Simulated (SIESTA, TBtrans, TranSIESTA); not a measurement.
# Green-function transport: Bi chain with an O atom on top of one atom, part 3 of 3

Aim: the current through Bi chain with an O atom on top of one atom as the bias grows, with the potential solved under bias. The current runs along the third cell vector; the first and last atoms are layers of the leads.

SIESTA 5.4.2, TranSIESTA 5.4.2 and TBtrans 5.4.2; PBE, numerical atomic orbitals (DZP), PseudoDojo norm-conserving files converted to PSML; Green functions with half-infinite leads (the session's first sound run).

So far, transmission at the Fermi level: step 4 (transmission at zero bias) 1.65; step 11 (bias 0.8 V) 1.61; step 12 (bias 1 V) 1.59; step 15 (case bias reversed, bias -0.2 V) 1.65; step 16 (case bias reversed, bias -0.4 V) 1.64.

## 17. Self-consistent junction under bias, case bias reversed, bias -0.6 V (continued)

Electrostatic, mean over the points within 1.5 Å of the atoms' projections. Table of potential energy less that at 0 V, bias -0.6 V by z:

z (Å), potential energy less that at 0 V, bias -0.6 V (eV) and a bar from the least value:
```
        0     -0.300 
        1     -0.294 
        2     -0.289 #
        3     -0.284 #
        4     -0.280 #
        5     -0.278 #
        6     -0.279 #
        7     -0.289 #
        8     -0.296 
        9     -0.233 ###
       10     -0.164 #######
       11     -0.123 #########
       12     -0.149 ########
       13     -0.213 ####
       14     -0.176 ######
       15     -0.078 ###########
       16     -0.006 ###############
       17      0.072 ###################
       18      0.176 ########################
       19      0.206 #########################
       20      0.135 ######################
       21      0.131 ######################
       22      0.187 #########################
       23      0.243 ###########################
       24      0.290 ##############################
       25      0.283 #############################
       26      0.276 #############################
       27      0.277 #############################
       28      0.281 #############################
       29      0.286 #############################
       30      0.291 ##############################
       31      0.297 ##############################
```

The open region is not held to a fixed charge; it ends 0.0049 electron under neutrality, which is small. Over a third of the bias falls in the electrode layers or within 2 Å of them; a longer scattering region was not tried.

## 18. Transmission and current under bias, case bias reversed, bias -0.6 V

This step: PBE, numerical atomic orbitals (DZP), PseudoDojo norm-conserving files converted to PSML; open system by non-equilibrium Green functions (TBtrans 5.4.2).

Contents of TBT.fdf:

```
TS.Voltage -0.6 eV
%block TBT.k
  1 0 0 0.0
  0 1 0 0.0
  0 0 1 0.0
%endblock TBT.k
%block TBT.Contour.line
  from -2.0125 eV to 2.0125 eV
  delta 0.025 eV
  method mid-rule
%endblock TBT.Contour.line
TBT.T.Bulk true
TBT.DOS.Gf true
TBT.T.Eig 3
TBT.Elecs.Eta 0.0001 eV
TBT.DOS.A true
TBT.Current.Orb true
%include DEV.fdf
```

Command:

```sh
$ OMP_NUM_THREADS=1 mpirun -n 4 tbtrans TBT.fdf > reverse.tbt-0.6.out
```

Elapsed: 1.5 s, on 4 MPI ranks of Arm Neoverse V1, shared host; peak memory 0.22 GiB.

One spin; bias -0.6 V. Table of transmission by energy, zero at the mean Fermi level:

```csv
energy (eV),transmission
-2.000,0.0726
-1.800,8.0e-4
-1.600,0.283
-1.400,0.581
-1.200,0.784
-1.000,1.01
-0.800,1.06
-0.600,1.16
-0.400,1.30
-0.200,1.47
0.000,1.63
0.200,1.74
0.400,1.80
0.600,1.83
0.800,1.84
0.825,1.84
1.000,1.83
1.200,1.79
1.400,1.64
1.600,0.980
1.800,0.981
2.000,0.981
```

The current is -74.8 μA for both spins, so I/V is 1.61 G0. TBtrans prints one spin, half of that.

## 19. The series together

The series side by side:

```
bias (V)  current (A, both spins)
    -0.6                 -7.48e-5
    -0.4                 -5.05e-5
    -0.2                 -2.54e-5
     0.2                  2.54e-5
     0.4                  5.05e-5
     0.6                  7.48e-5
     0.8                  9.82e-5
       1                  1.21e-4
```

The runs together. Table of transmission by energy, zero at the mean Fermi level:

```csv
energy (eV),-0.6,-0.4,0.2,0.4,0.8,1
-2.000,0.0726,0.0812,0.0866,0.0812,0.0613,0.0484
-1.800,8.0e-4,7.4e-6,1.9e-4,7.4e-6,0.0579,0.110
-1.600,0.283,0.229,0.127,0.229,0.322,0.364
-1.400,0.581,0.569,0.571,0.569,0.603,0.631
-1.200,0.784,0.911,0.888,0.911,0.787,0.798
-1.000,1.01,0.984,0.972,0.984,1.09,0.892
-0.800,1.06,1.06,1.05,1.06,1.08,1.11
-0.600,1.16,1.16,1.16,1.16,1.15,1.14
-0.400,1.30,1.31,1.33,1.31,1.28,1.25
-0.200,1.47,1.49,1.50,1.49,1.44,1.40
0.000,1.63,1.64,1.65,1.64,1.61,1.59
0.200,1.74,1.74,1.73,1.74,1.74,1.73
0.400,1.80,1.79,1.78,1.79,1.81,1.82
0.600,1.83,1.81,1.81,1.81,1.84,1.86
0.800,1.84,1.83,1.82,1.83,1.85,1.87
0.825,1.84,1.83,1.82,1.83,1.85,1.87
0.900,1.84,1.83,1.82,1.83,1.85,1.86
0.975,1.83,1.83,1.82,1.83,1.84,1.84
1.000,1.83,1.83,1.82,1.83,1.84,1.83
1.200,1.79,1.81,1.81,1.81,1.76,1.66
1.400,1.64,1.75,1.79,1.75,0.979,0.979
1.600,0.980,0.981,1.67,0.981,0.981,0.981
1.800,0.981,0.981,0.980,0.981,0.981,0.982
2.000,0.981,0.979,0.979,0.979,0.982,0.982
```

## 20. The I-V curve, case bias reversed

This step: PBE, numerical atomic orbitals (DZP), PseudoDojo norm-conserving files converted to PSML; open system by non-equilibrium Green functions (SIESTA post-processed).

Table of current through one cell, both spins by bias:

```
bias (V)  self-consistent (μA)  from the zero-bias transmission (μA)
   0.000                     0                                     0
  -0.200                 -25.4                                 -25.5
  -0.400                 -50.5                                 -50.7
  -0.600                 -74.8                                 -75.6
```

## 21. What came out

- conductance, first run: 1.65 G₀
- current at 1 V, first run: 121 μA
- current at -0.6 V, bias reversed: -74.8 μA

In words: The junction conducts 1.65 G0 at zero bias and carries 121 μA at 1 V. At ±0.6 V the two polarities carry the same current, as the symmetry of the junction demands. The junction passes 55 % of what the lead's channels allow. At 1 V the self-consistent current is 0.97 times what the zero-bias transmission gives. The geometry stands as built, unrelaxed; at zero bias the first case bears forces up to 6.0 eV/Å on atoms away from the electrode layers. The leads are evenly spaced chains of single atoms, an idealisation: real ones can dimerise or buckle, and some carry moments. Spin-orbit coupling is left out. Of the session's 24 records, 6 are not shown: repeated electrode runs and relaxations, cycles of the same form as earlier ones, some side tests of settings, or summaries that rest on unsound runs.

[Logs are printed without paths, hosts, clocks, repeated set-up lines and the standing remarks that a program may print on its own settings, such as how far it seeks lower states.]

[Hosts, paths, dates, database ids (printed as entryN), source tags and the programs' standing remarks are cut or masked in the printed files.]
